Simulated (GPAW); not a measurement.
Two runs on MoSe2 (bilayer of trigonal-prismatic sheets, stacked parallel).

The cell holds 6 atoms: 2 Mo and 4 Se. Its edges and angles: a = 3.242 Å, b = 3.242 Å, c = 20.800 Å, α = 90.0°, β = 90.0°, γ = 120.0°. It derives from MoSe2. Vacuum lies along c.

```xyz
6
Lattice="3.2425 0.0000 0.0000 -1.6212 2.8081 0.0000 0.0000 0.0000 20.8000" Properties=species:S:1:pos:R:3
Mo    0.0000    1.8721    6.8496
Se    1.6212    0.9360    8.5051
Se    1.6212    0.9360    5.1947
Mo    0.0000    1.8721   13.9504
Se    1.6212    0.9360   15.6053
Se    1.6212    0.9360   12.2949
```

The structure was relaxed with LDA. The runs that relaxed it are not among those shown.

The first (GPAW, one-shot HSE06 on LDA, PAW, 12×12×1 mesh, static) moved the gap on the mesh from 1.44 eV to 1.90 eV.

Question: What gap does the second give (GPAW, one-shot Hartree-Fock on LDA, PAW, 12×12×1 mesh, static)?

5.78 eV, that is +3.88 eV from the first. Without screening, exchange opens the gap far too much.

Measured cost of this study's runs, whether or not they are used above (GPAW, MoSe2, 6 atoms, k-mesh 12×12×1, cutoff 450 eV), all on 8 MPI ranks of Arm Neoverse V1, shared host:

| run | level | wall time |
| --- | --- | --- |
| SCF | LDA | 16 s |
| hybrid levels | HSE06 on LDA | 21 s |
| hybrid levels | Hartree-Fock on LDA | 20 s |

Each time is that of one step. Some steps read the files of earlier runs, which need not all be listed here.

[Paths, hosts, dates, memory and timing lines, banners, echoed tables and standing remarks are left out of the program output.]

[Logs are printed without paths, hosts, clocks, repeated set-up lines and the standing remarks that a program may print on its own settings, such as how far it seeks lower states.]

[Runs of the session that timed out or met a known fault of the program may be left out.]

[Hosts, paths, dates, database ids (printed as entryN), source tags and the programs' standing remarks are cut or masked in the printed files.]
